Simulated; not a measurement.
# 1T-MgF2 monolayer in a perpendicular field, part 3 of 3

What dipole does a perpendicular field induce in the 1T-MgF2 monolayer, and does the gap follow? A positive field points along +c.

Plane-wave DFT, PBE-D3(BJ), built-in PAW.

So far, gap along the path (eV): step 3 (single point, field 0) 7.50; step 4 (field 0.1 V/Å) 7.49.

### 5. Atoms held, field -0.1 V/Å

The input, input.yaml:

```yaml
crystal:
  lattice:
    - [3.0949034823, 0.0, 0.0]
    - [-1.5474517412, 2.680265038, 0.0]
    - [0.0, 0.0, 19.8928448811]
  atoms:
    - { symbol: F, position: [0.6666666667, 0.3333333333, 0.4524239773] }
    - { symbol: Mg, position: [0.0, 0.0, 0.5] }
    - { symbol: F, position: [0.3333333333, 0.6666666667, 0.5475760227] }
kpoints:
  mp_grid: { grid: [18, 18, 1] }
  band_path:
    path: [[0, 0, 0], [0.5, 0, 0], [0.33333333, 0.33333333, 0], [0, 0, 0]]
    npoints: 16
hamiltonian:
  xc: pbe
  dispersion: d3bj
scf:
  occupations: { method: fermi_dirac, width: 0.02585 }
  convergence: { dr2_threshold: 1.0e-10 }
efield:
  axis: 3
  dipole_correction: true
  ramp_position: 0.97
  ramp_width: 0.06
  amplitude: -0.1
output:
  write_potential: true
  write_density: true
  volumetric_format: npy
```

On the command line:

```sh
$ dft run input.yaml --threads 2 --pin off --max-ram 3072MiB --backend cpu --events-out ev --progress --plain --runs-dir out
```

Numbers of over 12 decimals in the logs are rounded to 6 here.

The log of the run:

```text
[...]
Crystal: 3 atoms, lattice volume = 165.014 Å³
Basis set: ecut = 420 eV, 3187 PW (Γ)
Bands: 16, of which v1, the nominal top of the filled ones, is band 12 counted from 1 (11 counted from 0)
Symmetry: 6 space group operations
k-points: 37 of 324 (time reversal used)
[...]
--- Band table (eV; the first three rows and the last of 37) ---
  k-point 0: bands = [... 8 lower, -8.4418, -7.8000, -7.8000, -7.6589, 0.0717, 1.5608, 2.1386, 3.0657]
  k-point 1: bands = [... 8 lower, -8.4531, -7.8492, -7.8059, -7.6181, 0.1768, 1.6244, 2.2039, 3.1317]
  k-point 2: bands = [... 8 lower, -8.4850, -7.9757, -7.8229, -7.5362, 0.4777, 1.8143, 2.3990, 3.3287]
  k-point 36: bands = [... 8 lower, -9.5579, -8.4692, -7.7077, -7.6651, 6.2087, 6.6904, 6.7881, 7.0529]
[key lines of the parts left out:]
SCF converged after 10 iterations
Free energy (F): -3545.482816 eV
Fermi energy:    -3.621235 eV
Dipole field:    D = -0.010363 V/Å  (p = -0.009450 e·Å, saw-weighted, corrected)
```

Wall time 2.8 s (2 threads of AMD EPYC 9R45, shared host); peak memory 0.5 GiB.

The dipole is -0.00945 e·Å, and the gap 7.489 eV.

### 6. Response, atoms held

This step: plane-wave DFT, PBE-D3(BJ), built-in PAW; response to a field along the normal, atoms held.

The dipoles give the slope, and the difference of two potentials shows where the field is screened.

Numbers from this step:

```yaml
equivalent_conductor_thickness_p_eps_0ae: 2.061 Å
distance_between_the_outer_atoms: 1.893 Å
```

Table of dipole of the cell by applied field:

```
applied field (V/Å)  dipole of the cell (e·Å)
            -0.1000                  -0.00945
             0.0000                    1.9e-7
             0.1000                   0.00945
```

Local field over the applied field, running mean. From the potentials at -0.1 and 0.1 V/Å; running mean over 2.5 Å. Table of local field over applied field by z:

z (Å), local field over applied field and a bar from the least value:
```
     4.13      1.000 ##############################
     4.42      1.000 ##############################
     4.72      1.000 ##############################
     5.01      1.000 ##############################
     5.45      0.999 ##############################
     5.75      0.998 ##############################
     6.04      0.995 ##############################
     6.34      0.989 #############################
     6.63      0.977 #############################
     6.93      0.954 ###########################
     7.22      0.913 #########################
     7.52      0.854 ######################
     7.96      0.755 #################
     8.25      0.686 #############
     8.55      0.624 ##########
     8.84      0.568 #######
     9.14      0.516 ####
     9.43      0.469 #
     9.73      0.443 
    10.17      0.443 
    10.46      0.469 #
    10.76      0.516 ####
    11.05      0.568 #######
    11.35      0.624 ##########
    11.64      0.686 #############
    11.94      0.755 #################
    12.38      0.854 ######################
    12.67      0.913 #########################
    12.97      0.954 ###########################
    13.26      0.977 #############################
    13.56      0.989 #############################
    13.85      0.995 ##############################
    14.15      0.998 ##############################
    14.44      0.999 ##############################
    14.88      1.000 ##############################
    15.18      1.000 ##############################
    15.47      1.000 ##############################
    15.77      1.000 ##############################
```

Electrons, planar mean, per unit field. The induced electron density by z:

```
z (Å)  induced electron density (e/Å³ per V/Å)
 4.13                                        0
 4.42                                   7.4e-8
 4.72                                   2.4e-7
 5.01                                   6.8e-7
 5.45                                   2.8e-6
 5.75                                   6.8e-6
 6.04                                   1.6e-5
 6.34                                   3.7e-5
 6.63                                   8.4e-5
 6.93                                   1.9e-4
 7.22                                   4.0e-4
 7.52                                   8.1e-4
 7.96                                  0.00205
 8.25                                  0.00309
 8.55                                  0.00275
 8.84                                   3.5e-4
 9.14                                  0.00101
 9.43                                  -8.6e-4
 9.73                                  -8.9e-4
10.17                                   8.9e-4
10.46                                   8.6e-4
10.76                                 -0.00101
11.05                                  -3.5e-4
11.35                                 -0.00275
11.64                                 -0.00309
11.94                                 -0.00205
12.38                                  -8.1e-4
12.67                                  -4.0e-4
12.97                                  -1.9e-4
13.26                                  -8.4e-5
13.56                                  -3.7e-5
13.85                                  -1.6e-5
14.15                                  -6.8e-6
14.44                                  -2.8e-6
14.88                                  -6.8e-7
15.18                                  -2.4e-7
15.47                                  -7.4e-8
15.77                                        0
```

The smaller of the gaps on the path and on the k-mesh, counted as 0 under 0.03 eV; in a wide-gap layer a fall can come from a state in the tilted vacuum. The gap stays at 7.49 eV for applied field from -0.1 to 0.1 V/Å.

By hand: between -0.1 and 0.1 V/Å the dipole changes by 0.01890 e·Å, a slope of 0.09450 e·Å²/V. A perfect conductor of thickness t has p = ε₀AEt, so t = 180.95 × 0.09450 / 8.295 = 2.06 Å (e/ε₀ = 180.95 V·Å, A in Å²).

The induced dipole is that of a conductor 2.06 Å thick.

### 7. Results

```json
{
 "gap without field": "7.50 eV",
 "ionisation energy, upper face": "9.78 eV",
 "electron affinity, upper face": "2.28 eV",
 "equivalent conductor thickness, atoms held": "2.06 Å"
}
```

**Reading.** The induced dipole equals that of a perfect conductor 2.06 Å thick, while the outer atoms lie 1.89 Å apart; an out-of-plane ε follows only once a thickness t is chosen, by 1 − 1/ε = 2.06 Å / t. The gap stays within 0.01 eV of 7.50 eV over the fields run, up to 0.1 V/Å in size. Semilocal functionals give gaps that are too small, and excitons are not included.

[Logs are printed without paths, hosts, clocks, repeated set-up lines and the standing remarks that a program may print on its own settings, such as how far it seeks lower states.]

[Hosts, paths, dates, database ids (printed as entryN), source tags and the programs' standing remarks are cut or masked in the printed files.]

[Maps of the electrostatic potential energy from the program leave out the sawtooth potential of an applied field or a dipole correction, so their vacuum need not be flat; planar profiles and work functions include it.]
